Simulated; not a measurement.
# TaN/AlN/NbN: conductance against the thickness of the layer, part 7 of 7

Wanted: T(E), the conductance and its decay constant for TaN/AlN/NbN. The lower electrode is TaN rock salt(111), the upper one NbN rock salt(111); the barrier is AlN zinc blende(111) (whole bilayers). In the first transport cell, after relaxation, the nearest pair of electrode and barrier is Ta–N at 2.07 Å, along the normal, at the lower face and N–Al at 1.89 Å, along the normal, at the upper one. All share a net of side 3.118 Å, which strains the lower electrode by -0.2 %, the upper one by -0.2 % and the barrier by +0.2 %, against typed lattice constants near PBE's. The first steps treat the bulk electrodes alone.

PBE DFT, plane waves, PAW files (the session's first sound run).

So far, transmission at the Fermi level (a spin, zone mean): step 5 (T(E) of the junction) 0.00246; step 9 (42 atoms, atomic planes in the barrier 12, gap between the …) 1.3e-5; step 10 (44 atoms, atomic planes in the barrier 14, gap between the …) 2.6e-6; step 12 (48 atoms, atomic planes in the barrier 18, gap between the …) 8.6e-8; step 15 (occupations Methfessel-Paxton, smearing width 0.15 eV) 0.00326. Also channels of the lower lead: step 5 1.88; step 7 (conductance, 36 atoms) 1.83; step 15 1.88.

## (16) A repeat with changed settings, 34 atoms

This step: PBE DFT, plane waves, PAW files; ballistic transmission by layer matching between semi-infinite leads; changed: output.transmission.e_range = [-5, 2], output.transmission.de = 0.05, output.transmission.kmesh = [22, 22].

System of this step: TaN/AlN/NbN. The cell holds 34 atoms: 8 Ta, 17 N, 2 Al and 7 Nb. Its edges and angles: a = 3.118 Å, b = 3.118 Å, c = 56.805 Å, α = 90.0°, β = 90.0°, γ = 120.0°. Regions: left electrode, 15 atoms (8 Ta and 7 N); barrier, 4 atoms (2 N and 2 Al); right electrode, 15 atoms (8 N and 7 Nb). Vacuum lies along c.

This run repeats an earlier one, its twin (the conductance run, 4 atomic planes between the electrodes), with three settings changed (output.transmission.kmesh, output.transmission.e_range, output.transmission.de; files written aside). It is meant to test whether the mesh across the current is converged and what the energy window and step decide. Where the input is shown as a difference, that is against the step before, not the twin.

The input, input.yaml:

```yaml
crystal:
  lattice:
    - [3.118, 0.0, 0.0]
    - [-1.559, 2.700267209, 0.0]
    - [0.0, 0.0, 56.8048811015]
  atoms:
    - { symbol: Ta, position: [0.33333333, 0.66666667, 0.123228847] }
    - { symbol: "N", position: [0.66666667, 0.33333333, 0.1457064981] }
    - { symbol: Ta, position: [0.0, 0.0, 0.1681841493] }
    - { symbol: "N", position: [0.33333333, 0.66666667, 0.1906618005] }
    - { symbol: Ta, position: [0.66666667, 0.33333333, 0.2131394516] }
    - { symbol: "N", position: [0.0, 0.0, 0.2356171028] }
    - { symbol: Ta, position: [0.33333333, 0.66666667, 0.258094754] }
    - { symbol: "N", position: [0.66666667, 0.33333333, 0.2805724051] }
    - { symbol: Ta, position: [0.0, 0.0, 0.3030500563] }
    - { symbol: "N", position: [0.33333333, 0.66666667, 0.3255277075] }
    - { symbol: Ta, position: [0.66666667, 0.33333333, 0.3480053586] }
    - { symbol: "N", position: [0.0, 0.0, 0.3704830098] }
    - { symbol: Ta, position: [0.33333333, 0.66666667, 0.392960661] }
    - { symbol: "N", position: [0.66666667, 0.33333333, 0.4154383121] }
    - { symbol: Ta, position: [0.0, 0.0, 0.4393179256] }
    - { symbol: "N", position: [0.0, 0.0, 0.4757753457] }
    - { symbol: Al, position: [0.33333333, 0.66666667, 0.4859610154] }
    - { symbol: "N", position: [0.33333333, 0.66666667, 0.5196691507] }
    - { symbol: Al, position: [0.66666667, 0.33333333, 0.5305932884] }
    - { symbol: "N", position: [0.66666667, 0.33333333, 0.5638662865] }
    - { symbol: Nb, position: [0.0, 0.0, 0.5839010186] }
    - { symbol: "N", position: [0.33333333, 0.66666667, 0.6064294905] }
    - { symbol: Nb, position: [0.66666667, 0.33333333, 0.6289579624] }
    - { symbol: "N", position: [0.0, 0.0, 0.6514864342] }
    - { symbol: Nb, position: [0.33333333, 0.66666667, 0.6740149061] }
    - { symbol: "N", position: [0.66666667, 0.33333333, 0.696543378] }
    - { symbol: Nb, position: [0.0, 0.0, 0.7190718499] }
    - { symbol: "N", position: [0.33333333, 0.66666667, 0.7416003218] }
    - { symbol: Nb, position: [0.66666667, 0.33333333, 0.7641287936] }
    - { symbol: "N", position: [0.0, 0.0, 0.7866572655] }
    - { symbol: Nb, position: [0.33333333, 0.66666667, 0.8091857374] }
    - { symbol: "N", position: [0.66666667, 0.33333333, 0.8317142093] }
    - { symbol: Nb, position: [0.0, 0.0, 0.8542426812] }
    - { symbol: "N", position: [0.33333333, 0.66666667, 0.876771153] }
kpoints:
  mp_grid: { grid: [12, 12, 1] }
scf:
  occupations: { method: fermi_dirac, width: 0.1 }
  max_iter: 150
hamiltonian:
  xc: pbe
output:
  transmission:
    kmesh: [22, 22]
    e_range: [-5, 2]
    de: 0.05
    leads: [[6, 8], [26, 28]]
```

Started as:

```sh
$ dft run input.yaml --threads 4 --pin off --max-ram 12288MiB --backend cpu --events-out ev --progress --plain --runs-dir out
```

Numbers of over 12 decimals in the logs are rounded to 6 here.

Log:

```text
[...]
Crystal: 34 atoms, lattice volume = 478.265 Å³
Basis set: ecut = 420 eV, 9273 PW (Γ)
Bands: 177, of which v1, the nominal top of the filled ones, is band 143 counted from 1 (142 counted from 0)
Symmetry: 6 space group operations
[...]
k-points: 19 of 144 (time reversal used)
[...]
SCF iter   1: F=—  HF=-118957.029694 eV  |F-HF|=—  |Δ(HF+E_count)|=         —  Δρ=2.13e-2  dr2=5.19e2  ethr=1.77e-3  ⟨swp⟩=7.5  Hψ=15662  notcnv=0
[...]
SCF iter   9: F=-118955.680133 eV  HF=-118955.680133 eV  |F-HF|=1.53e-8  |Δ(HF+E_count)|=   5.09e-8  Δρ=1.00e-6  dr2=1.98e-8  ethr=3.50e-11  ⟨swp⟩=12.0  Hψ=10880  notcnv=0
SCF 1 converged in 9 iterations: F = -118955.680133 eV  dr2 = 1.98e-8
[...]
transmission: 268 of 2652 steps passed
transmission: 531 of 2652 steps passed
[...]
transmission: 2652 of 2652 steps passed
SCF converged after 9 iterations
Free energy (F): -118955.680133 eV
[...]
Internal energy: -118955.199128 eV  (E = F + TS)
E sigma→0 (E₀):  -118955.439630 eV
Entropy (-TS):   -0.481005 eV (-14.147 meV/atom)
Fermi energy:    13.344656 eV
[...]
--- Band table (eV; the first three rows and the last of 19) ---
  k-point 0: bands = [... 139 lower, 12.1270, 12.1270, 12.2816, 12.3612, 12.3637, 12.3637, 12.6071, 12.6071, ... 30 higher]
  k-point 1: bands = [... 139 lower, 12.1768, 12.3734, 12.3987, 12.5217, 12.5701, 12.6248, 12.6397, 12.8259, ... 30 higher]
  k-point 2: bands = [... 139 lower, 12.4826, 12.5607, 12.5612, 12.7312, 12.8487, 13.0293, 13.0826, 13.1391, ... 30 higher]
  k-point 18: bands = [... 139 lower, 13.1207, 13.1676, 13.3224, 13.3905, 13.4959, 13.8285, 13.8648, 13.8755, ... 30 higher]
--- Transmission ---
  basis      : 73 plane waves across, 51 finite elements along
  points     : 52, standing for a mesh of 22 x 22
[...]
channels       : 1.896694e0 a spin
[...]
channels       : 1.801653e0 a spin
[...]
slowest decay  : 0.0040 /Å at (0.2727, 0.1818)
  junction   : crystal 0 to crystal 1, 17.09 to 40.98 Å
    transmission   : 2.993420e-2 a spin
[...]
```

Run time: 6.6 min. Hardware: 4 threads of Intel Xeon Platinum 8259CL at 2.50GHz (Skylake/Cascade Lake), shared host; peak memory 2.6 GiB; 26 min of CPU time.

This number moved little. The transmission at the Fermi level, both spins, is 0.0599 against 0.0595 in the twin: no change within 1 %, at 2.2 times the CPU time.

Side by side:

```csv
quantity,this run,sound run,difference
"transmission at the Fermi level (a spin, zone mean)",0.029934,0.029751,1.8e-4
channels of the lower lead,1.8967,1.8467,0.0500
channels of the upper lead,1.8017,1.8022,-5.7e-4
```

## (17) Summary of results

| Quantity | Value |
| --- | --- |
| 1/G at 7.08 Å gap | 0.0339 Ω um² |
| 1/G at 24.9 Å gap | 10002 Ω um² |
| decay constant β | 0.69 Å⁻¹ |

A fit of ln G against d gives β = 0.69 Å⁻¹, and step by step the slopes are 1.01, 0.54, 0.72, 0.65, 0.69 and 0.63 Å⁻¹. They differ by more than a fifth, so the fit is an average; how much of this is a real bend and how much error of the runs wasn't traced. At the Fermi level the layers of the barrier in the wide-window run (6 planes) hold from 0.0079 to 0.080 states an eV and atom. The program's largest error estimate on these conductances is 130 %, from the leads' potential steps, in the run that gave 5.0e8 S/m², so that value may be off by a large factor, and what is derived from it shares the doubt. In 5 of these 7 runs a lead's potential steps by more than 25 meV, which the program flags as too much. No spin-orbit coupling, phonons, disorder or image charges enter; the interfaces are ordered, one cell wide and lattice-matched by strain. Semilocal gaps are too small, which can bring a band edge of the barrier nearer to the Fermi level than it is.

[Logs are printed without paths, hosts, clocks, repeated set-up lines and the standing remarks that a program may print on its own settings, such as how far it seeks lower states.]

[Hosts, paths, dates, database ids (printed as entryN), source tags and the programs' standing remarks are cut or masked in the printed files.]
